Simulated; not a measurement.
# 1T-SnF2 monolayer: dipole of the cell against applied field, fitted and tested on a withheld row

System: 1T-SnF2 monolayer, 2 F and 1 Sn in the cell. Cell as run: a = 3.758, b = 3.758, c = 20.182 Å, angles 90.0, 90.0, 120.0°, 3 atoms. From the study “1T-SnF2 monolayer in a perpendicular field”.

Method: plane-wave DFT, RPBE-D3(BJ), built-in PAW; response to a field along the normal, atoms held. Semilocal functionals give gaps that are too small, and excitons are not included. The field series itself is without spin-orbit coupling. RPBE with D3(BJ) overbinds, and the relaxed cell is some per cent too small.

Results; the value marked ? is withheld:

| applied field (V/Å) | dipole of the cell (e·Å) |
| --- | --- |
| -0.25 | -0.04760 |
| -0.03 | -0.00571 |
| 0 | 0.00000 |
| 0.03 | 0.00571 |
| 0.15 | ? |
| 0.25 | 0.04761 |

Q: Choose a law, fit it, and give the withheld dipole of the cell (applied field = 0.15 V/Å).

**Law.** In a weak field the induced dipole is proportional to the field, so the points should lie on a straight line whose intercept is the permanent dipole. In symbols, p = c0 + c1 F, with dipole of the cell in e·Å.

**Fit.** Least squares on 5 rows: the means are 0 for F and 2.0000e-6 for the value; the sums about the means are Sxx = 0.1268 and Sxy = 0.0241451. So c1 = Sxy/Sxx = 0.190419 and c0 = 2.0000e-6 − c1 × 0 = 2.0000e-6.

| applied field (V/Å) | computed | fit | computed − fit |
| --- | --- | --- | --- |
| -0.25 | -0.04760 | -0.047603 | 0.000003 |
| -0.03 | -0.00571 | -0.005711 | 0.000001 |
| 0 | 0.00000 | 0.000002 | -0.000002 |
| 0.03 | 0.00571 | 0.005715 | -0.000005 |
| 0.25 | 0.04761 | 0.047607 | 0.000003 |

The slope, 0.19 e Å²/V, is the response of the cell; times 14.40 eV Å it is a polarisability volume α of 2.74 Å³. Over the cell's area of 12.23 Å², 4πα/A = 2.82 Å, which in a slab model is d (1 − 1/ε).

**Prediction.** At applied field = 0.15 V/Å the law predicts 0.028565 e·Å. The computed value is 0.02856 e·Å, within one unit of its last digit of the prediction. The row lies between fitted rows, so this is an interpolation. The miss is of the size of the rounding of the printed values.

Wall times in the study that this comes from, which may hold more runs than are used here (RPBE-D3(BJ), SnF2, 3 atoms, k-mesh 18×18×1, cutoff 420 eV), all on 2 threads of Arm Neoverse N1, shared host:

| run | runs | wall time |
| --- | --- | --- |
| SCF, bands and DOS | 2 | 57 to 76 s each |
| SCF and bands | 4 | 39 to 46 s each |

[Hosts, paths, dates, database ids (printed as entryN), source tags and the programs' standing remarks are cut or masked in the printed files.]

[Maps of the electrostatic potential energy from the program leave out the sawtooth potential of an applied field or a dipole correction, so their vacuum need not be flat; planar profiles and work functions include it.]
